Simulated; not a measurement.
# Aqueous Cs+ and F-, 4.0 mol of salt per kg of water on CaO(100) at 400 K (152 atoms) in motion, part 2 of 2

Wanted: a short trajectory of aqueous Cs+ and F-, 4.0 mol of salt per kg of water on CaO(100) at 400 K (152 atoms) with its pair distributions.

Kohn-Sham DFT, PBE+D4, PAW (set soft_2), plane waves.

The cell: 32 Ca, 60 O, 56 H, 2 Cs and 2 F. The network of contacts between molecules at the start is that of the classical potential that made the cell. The Brillouin zone is sampled at Γ only, in a cell whose shortest periodic width is 10 Å. Spin–orbit coupling is left out.

So far. Step 2 (Dynamics at 400 K): Over the second half of 50 fs the temperature averages 365 K, rising from about 347 to 379 K (means over the first and last quarter of that half). From first frame to last H has the largest mean square displacement, 0.24 Å² at the end; the farthest move is 0.92 Å. The run spans 0.05 ps, too short for its means to be equilibrium values.

## Step 4: Single point at the last frame

The last frame is solved once more, with the analyses that the dynamics left out.

Contents of input.yaml:

```yaml
crystal:
  lattice:
    - [9.62, 0.0, 0.0]
    - [0.0, 9.62, 0.0]
    - [0.0, 0.0, 19.64697]
  atoms:
    - { symbol: Ca, position: [0.99146, 0.0184, 0.9915] }
    - { symbol: O, position: [0.26303, 0.99509, 0.00271] }
    - { symbol: Ca, position: [0.00168, 0.26072, 0.11675] }
    - { symbol: O, position: [0.24873, 0.24909, 0.11762] }
    - { symbol: Ca, position: [0.25646, 0.99153, 0.12298] }
    - { symbol: O, position: [0.0043, 0.00383, 0.12309] }
    - { symbol: Ca, position: [0.25321, 0.25894, 0.00564] }
    - { symbol: O, position: [0.00386, 0.25657, 0.00094] }
    - { symbol: Ca, position: [0.99334, 0.01001, 0.23899] }
    - { symbol: O, position: [0.25444, 0.98564, 0.25406] }
    - { symbol: Ca, position: [0.99788, 0.24614, 0.36806] }
    - { symbol: O, position: [0.24617, 0.24557, 0.36182] }
    - { symbol: Ca, position: [0.26076, 0.00856, 0.37044] }
    - { symbol: O, position: [0.99671, 0.00255, 0.36406] }
    - { symbol: Ca, position: [0.24463, 0.25088, 0.24874] }
    - { symbol: O, position: [0.99744, 0.25178, 0.25293] }
    - { symbol: Ca, position: [0.98725, 0.50863, 0.99589] }
    - { symbol: O, position: [0.24842, 0.50801, 3.0e-05] }
    - { symbol: Ca, position: [0.99174, 0.7467, 0.12268] }
    - { symbol: O, position: [0.24492, 0.74408, 0.12704] }
    - { symbol: Ca, position: [0.25021, 0.50719, 0.12791] }
    - { symbol: O, position: [0.99686, 0.49289, 0.11919] }
    - { symbol: Ca, position: [0.23254, 0.75965, 0.99341] }
    - { symbol: O, position: [0.00612, 0.75077, 0.99829] }
    - { symbol: Ca, position: [0.99208, 0.49398, 0.24949] }
    - { symbol: O, position: [0.26193, 0.49642, 0.2485] }
    - { symbol: Ca, position: [0.98074, 0.75962, 0.36956] }
    - { symbol: O, position: [0.22483, 0.74403, 0.36398] }
    - { symbol: Ca, position: [0.25399, 0.49073, 0.36786] }
    - { symbol: O, position: [0.99713, 0.49353, 0.36194] }
    - { symbol: Ca, position: [0.24422, 0.74916, 0.24714] }
    - { symbol: O, position: [0.00238, 0.74784, 0.24509] }
    [... 114 atom lines left out ...]
    - { symbol: H, position: [0.00174, 0.96375, 0.73093] }
    - { symbol: H, position: [0.02257, 0.05782, 0.78923] }
    - { symbol: Cs, position: [0.70806, 0.24968, 0.55095] }
    - { symbol: Cs, position: [0.42377, 0.75732, 0.6349] }
    - { symbol: F, position: [0.22099, 0.48897, 0.51385] }
    - { symbol: F, position: [0.98503, 0.87911, 0.579] }
kpoints:
  mp_grid: { grid: [1, 1, 1] }
hamiltonian:
  xc: pbe
  dispersion: d4
scf:
  occupations: { method: fermi_dirac, width: 0.05 }
output:
  forces: true
  stress: true
  populations: true
  dos:
    method: { smearing: { sigma: 0.15 } }
    de: 0.1
    projected:
      site_lists:
        Ca: [Ca]
        Cs: [Cs]
        F: [F]
        H: [H]
        O: [O]
        solid: [0, 1, 2, 3, 4, 5, 6, 7, 8, 9, 10, 11, 12, 13, 14, 15, 16, 17, 18, 19, 20, 21, 22, 23, 24, 25, 26, 27, 28, 29, 30, 31, 32, 33, 34, 35, 36, 37, 38, 39, 40, 41, 42, 43, 44, 45, 46, 47, 48, 49, 50, 51, 52, 53, 54, 55, 56, 57, 58, 59, 60, 61, 62, 63]
  eigenvalues: true
  write_density: true
  write_potential: true
  volumetric_format: npy
  elf: true
```

The run is started by

```bash
$ dft run input.yaml --threads 4 --pin off --max-ram 8192MiB --backend cpu --events-out ev --progress --plain --runs-dir out
```

Numbers of over 12 decimals in the logs are rounded to 6 here.

Output:

```text
[...]
Crystal: 152 atoms, lattice volume = 1818.217 Å³
Basis set: ecut = 420 eV, 35429 PW (Γ), exchange–correlation on 144×144×270 points (8 copies of the dense FFT grid, shifted against one another)
Bands: 536, of which v1, the nominal top of the filled ones, is band 384 counted from 1 (383 counted from 0)
Symmetry: 1 space group operations
[...]
k-points: 1
[...]
SCF iter   1: F=—  HF=-106163.547877 eV  |F-HF|=—  |Δ(HF+E_count)|=         —  Δρ=2.92e-3  dr2=2.74e-1  ethr=1.77e-3  ⟨swp⟩=8.0  Hψ=2838  notcnv=0  defer=59
[...]
SCF iter  11: F=-106163.433216 eV  HF=-106163.433216 eV  |F-HF|=1.47e-9  |Δ(HF+E_count)|=   1.60e-8  Δρ=1.27e-6  dr2=2.95e-8  ethr=1.30e-11  ⟨swp⟩=20.0  Hψ=4924  notcnv=0
SCF 1 converged in 11 iterations: F = -106163.433216 eV  dr2 = 2.95e-8
[...]
SCF converged after 11 iterations
Free energy (F): -106163.433216 eV
[...]
Internal energy: -106163.433216 eV  (E = F + TS)
E sigma→0 (E₀):  -106163.433216 eV
Fermi energy:    5.343854 eV
[...]
--- Forces (eV/Å), atoms counted from 1 ---
  atom   1  Ca    -0.03143653    -0.49567051     0.24648200
  atom   2  O     -0.24885431     0.63547404    -0.32128581
  atom   3  Ca    -0.06996625    -0.87270747     0.42429465
  atom   4  O      0.12330201     0.09751815     0.56195878
  atom   5  Ca    -0.28060762     0.01027134    -0.03741158
  atom   6  O     -0.35688733    -0.16510461    -0.26535355
  atom   7  Ca    -0.10941734     0.11565527    -0.69491604
  atom   8  O     -0.07212293    -0.42545471     0.15199622
  atom   9  Ca     0.32192011    -0.48313678     1.18924880
  atom  10  O      0.00948174     0.84437422    -0.74741760
  atom  11  Ca     0.22927700    -0.30469264     0.35855647
  atom  12  O      0.30164767     0.47335666     0.13379967
  atom  13  Ca    -1.12539335    -0.52985177     0.37159768
  atom  14  O     -0.11909291    -0.24698566    -0.08428014
[...]
atom 151  F     -0.09299665     0.58351295    -0.35511782
  atom 152  F      0.31406867    -0.25806510     0.24829142
  max |Σ_I F_I| component: 4.85e-5 eV/Å
--- Stress (GPa, compression-positive) ---
        0.446506      -0.172285       0.146954
       -0.172285      -0.415603       0.695553
        0.146954       0.695553      -0.563581
  P = ⅓ Tr σ = -0.1776 GPa (-1.776 kbar)
--- Band table (eV) ---
[...]
--- Löwdin populations: 152 sites ---
  site symbol       q [e]
     0     Ca      8.3142
     1      O      7.2727
     2     Ca      8.3488
[...]
151      F      7.5719
  spilling = 0.016317 (of n_electrons = 768.000000)
```

Wall time 45 s (4 threads of AMD EPYC 7R43, shared host); peak memory 2.9 GiB; 2.8 min of CPU time.

Numbers from this run:

* free energy: -106163.4332 eV
* free energy per atom: -698.4436 eV/atom
* SCF cycles: 11
* pressure: -0.1776 GPa
* r.m.s. force component: 0.6247 eV/Å
* longest force: 2.784 eV/Å
* Fermi energy: 5.344 eV
* gap (highest filled to lowest empty level): 2.809 eV
* spilling of the projection: 0.01632

Length of the force by element:

```tsv
element	coordination	atoms	mean length of the force (eV/Å)	spread	least	most
Ca	all	32	0.823	0.317	0.198	1.44
Cs	all	2	0.190	0.0762	0.114	0.267
F	all	2	0.583	0.106	0.476	0.689
H	all	56	0.945	0.550	0.170	2.39
O	all	60	1.03	0.607	0.214	2.78
```

Löwdin charges by element (they lack the spilled electrons, 0.082 e an atom on average):

```tsv
element	coordination	atoms	mean charge (e)	spread	least	most
Ca	all	32	1.67	0.0205	1.64	1.71
Cs	all	2	0.882	0.0061	0.876	0.888
F	all	2	-0.576	0.0044	-0.581	-0.572
H	all	56	0.374	0.0277	0.299	0.415
O	all	60	-1.04	0.287	-1.35	-0.671
```

By region:

```tsv
region	atoms	mean length of the force (eV/Å)
solid	64	0.764
liquid	88	1.06
```

Density of states as counts of states in windows of 1 eV (from the Fermi level), total and the larger projections:

```tsv
from (eV)	to (eV)	total	O p	solid	H s	O s
-18	-17	4.1	0.1	2.8	0.3	3.3
-17	-16	42.9	0.1	42.3	0.3	36.2
-16	-15	16.2	0.0	16.0	0.1	13.8
-15	-11	0.0	0.0	0.0	0.0	0.0
-11	-10	10.5	7.2	0.1	3.0	0.1
-10	-9	34.3	19.1	0.3	7.7	0.2
-9	-8	21.0	10.8	0.7	4.1	0.3
-8	-7	19.5	14.1	1.3	2.2	2.1
-7	-6	22.8	17.3	0.6	1.6	2.4
-6	-5	18.5	13.2	1.1	0.8	1.3
-5	-4	44.2	36.1	4.3	0.2	0.2
-4	-3	63.3	55.8	39.4	0.1	0.3
-3	-2	106.2	97.4	96.0	0.3	0.1
-2	-1	43.7	41.5	38.1	0.1	0.1
-1	1	0.0	0.0	0.0	0.0	0.0
1	2	2.0	0.1	0.2	0.8	0.4
2	3	11.9	0.5	1.4	1.3	0.7
3	4	30.2	1.6	3.2	5.2	1.7
4	5	61.5	3.5	8.8	6.2	2.1
```

Between -26 and -18 eV lie 257 more states.

The stored curve holds about 704 of the 768 electrons; the rest, give or take the few that broadening carries across the Fermi level, lie in deeper levels below its range.

The levels nearest the highest filled one (over half full), pooled over k-points and spins:

```tsv
level less the highest filled one (eV)	occupation
-0.205	2
-0.120	2
-0.117	2
-0.0599	2
-0.0215	2
0	2
2.81	0
3.72	0
3.78	0
4.02	0
4.03	0
4.27	0
```

Planar average of the electrostatic potential energy along the normal, with the Fermi level as zero, after a running mean with a triangular window 4 Å wide at its base:

```tsv
height (Å)	potential energy (eV)
0.0	-5.54
0.6	-5.26
1.2	-5.04
1.6	-5.14
2.2	-5.54
2.8	-5.46
3.3	-5.17
3.9	-5.17
4.5	-5.48
4.9	-5.57
5.5	-5.23
6.1	-5.12
6.7	-5.40
7.3	-5.55
7.9	-4.54
8.3	-3.36
8.9	-1.86
9.5	-1.15
10.0	-1.08
10.6	-0.97
11.2	-0.82
11.6	-0.67
12.2	-0.52
12.8	-0.46
13.4	-0.42
14.0	-0.44
14.6	-0.37
15.0	-0.25
15.6	-0.19
16.2	-0.34
16.7	-0.63
17.3	-0.92
17.9	-1.72
18.3	-2.78
18.9	-4.33
19.5	-5.46
```

Valence density in the ca plane at fractional y = 0.482, with atoms of O and Ca and H and F within 0.2 Å of it. It is the smooth field of the valence electrons, not physical close to the nuclei.

Ten steps, logarithmic in the rise over the least value, from '0' (0 e/Å³) to '9' (11 e/Å³), each cell a mean:
```
86424687532478863368863112110013556642100000
65212455321256642245542111100013578863100000
32111232210123321123321000100002368862000000
44211344311223211134541011221001245541000001
76423677522356532257763123432100012210000012
88534788632578742368874223442100000000000012
77424687632578742357863112332100000000000012
44312455311356531134541001111000000000000001
22111222111223321112221000000000000000000000
43112343211134431123332100000000000000011110
76323676421367752235764211111000000000134421
87424787521478873247875322332100000001367753
76324687421468863246874333332100000001478865
43112454311245541124543222221100000001368765
21111222110123221112221101111000000000234432
32111234311234431124431000111111000000011111
65312467632367752257764101244321000000000001
86423688742478863368875212578631000000122101
76322578742367752257874112699841000001244201
54211355421234431135542002478631000012344210
22111122210112211112221001244310000013443210
22111233210123321123321000122100000124543100
64213566421356642356642111111000001124421100
86324788632478863468863112111001223322110000
```
Columns run along c (16.0 Å, from fractional 0.00 to 0.81 of the cell), rows up along a (9.6 Å). Atoms in or near the plane, at fractional coordinates: O at (0.12, 0.00), Ca at (0.25, 0.99), O at (0.25, 0.26), Ca at (0.37, 0.25), O at (0.36, 0.00), O at (0.01, 0.76), Ca at (0.12, 0.75), O at (0.12, 0.50), Ca at (0.25, 0.50), O at (0.24, 0.74), Ca at (0.37, 0.76), O at (0.37, 0.50), O at (0.74, 0.47), H at (0.79, 0.44) and more.

ELF in the ca plane at fractional y = 0.482, with atoms of O and Ca and H and F within 0.2 Å of it. It is the smooth field of the valence electrons, not physical close to the nuclei.

Ten even steps from '0' (0.00) to '9' (0.97), each cell a mean:
```
88416867850588882486686225410028998884000000
86115788730278851377775111100028985686200000
21001222210012210122211000000004675675100000
66410244200344320025541013443001368862000001
78722888721788861278885037886200146531000003
46724888832876772388886148886200012210000013
78723888722876772278885026764100000000000122
77511576412688762036651002221000000000000012
22100111000233210001110000000000000000000000
53003565410024420135664200011000000000134310
87316888730488872168887311355310000001368753
88427757840688883277577435677520000002577776
88327878740588882278777456666410000003774589
63015777620156640157775233443100000003787799
11001222100011110012221000110000000002688765
65300134300466652024531000011001110000234310
88611688731687784168886101466520110000000001
68722888851785684288888204787851000001365201
78722788851687883178887105876862000002699500
87510467620477762036763003777862000024588510
33100011100112110001110001355531000156666510
21003555420023310256542000011100000169976520
86116888740378861488885101111000111138864310
88427856850688882485586224310003765531211000
```
Columns run along c (16.0 Å, from fractional 0.00 to 0.81 of the cell), rows up along a (9.6 Å). Atoms in or near the plane, at fractional coordinates: O at (0.12, 0.00), Ca at (0.25, 0.99), O at (0.25, 0.26), Ca at (0.37, 0.25), O at (0.36, 0.00), O at (0.01, 0.76), Ca at (0.12, 0.75), O at (0.12, 0.50), Ca at (0.25, 0.50), O at (0.24, 0.74), Ca at (0.37, 0.76), O at (0.37, 0.50), O at (0.74, 0.47), H at (0.79, 0.44) and more.

Mean Löwdin charges: Ca +1.67, Cs +0.88, F -0.58, H +0.37, O -1.04 e (they miss 1.6 % of the electrons, so they add up to more than the cell's charge). The largest share in the top eV of filled states is O p (98 % of the projected weight), and in the lowest eV of empty states H s (39 % of the projected weight).

A closer look about O140, which bears the longest force: 11 atoms, nearest first, numbered in the order of the input, with positions taken from that point.

```tsv
atom	x	y	z	distance (Å)	bonds	Löwdin charge (e)	Fx	Fy	Fz (eV/Å)
O140	0.00	0.00	0.00	0.00	3	-0.69	-0.44	-2.59	0.92
H142	-0.54	-0.17	-0.83	1.00	1	0.39	0.15	0.41	0.06
H141	0.02	-0.98	0.44	1.07	1	0.38	-0.16	2.12	-1.09
H147	-1.27	1.03	0.74	1.79	1	0.38	-0.89	0.72	0.17
H72	1.22	1.45	0.70	2.02	1	0.39	0.06	-0.06	0.29
F152	-1.43	0.22	-2.25	2.67	0	-0.57	0.31	-0.26	0.25
O146	-1.80	1.75	1.25	2.81	2	-0.70	1.62	-1.24	-0.37
O104	0.00	-2.84	0.46	2.88	2	-0.71	-0.96	0.10	-0.58
O71	2.11	1.69	1.04	2.90	3	-0.71	0.21	0.27	1.52
H148	-1.07	1.94	1.88	2.91	1	0.40	-0.71	0.34	0.28
H85	-0.11	1.87	-2.27	2.94	1	0.40	-0.01	0.15	-0.08
```

The column of bonds counts only the pairs O-H within 1.21 Å, O-Ca within 2.83 Å, O-Cs within 3.63 Å, Ca-F within 3.10 Å; other neighbours, such as metal atoms beside each other in a compound, aren't counted, and periodic images can show an atom twice.

## Step 5: Summary of results

| Property | Result |
| --- | --- |
| mean temperature, second half | 364.7 K |
| temperature swing, second half | 14.58 K |
| mean pressure, second half | 0.0462 GPa |
| free energy per atom | -698.4436 eV/atom |
| pressure | -0.1776 GPa |
| r.m.s. force component | 0.6247 eV/Å |
| gap (highest filled to lowest empty level) | 2.809 eV |
| wall time of the 2 DFT runs | 33 min |

Over the second half of 50 fs the temperature averages 365 K, rising from about 347 to 379 K (means over the first and last quarter of that half). The run spans 0.05 ps, too short for its means to be equilibrium values. The highest filled and lowest empty levels differ by 2.81 eV at Γ alone; the mesh holds the band edges only if they fold onto it, so the gap at this level can be narrower or closed.

Caveats: The program warns that the dispersion model switches its C6 values near this geometry, which can put artefacts into forces and pressure. The pressure of a single frame lacks the kinetic term, about 0.42 GPa here.

[Logs are printed without paths, hosts, clocks, repeated set-up lines and the standing remarks that a program may print on its own settings, such as how far it seeks lower states.]

[Hosts, paths, dates, database ids (printed as entryN), source tags and the programs' standing remarks are cut or masked in the printed files.]
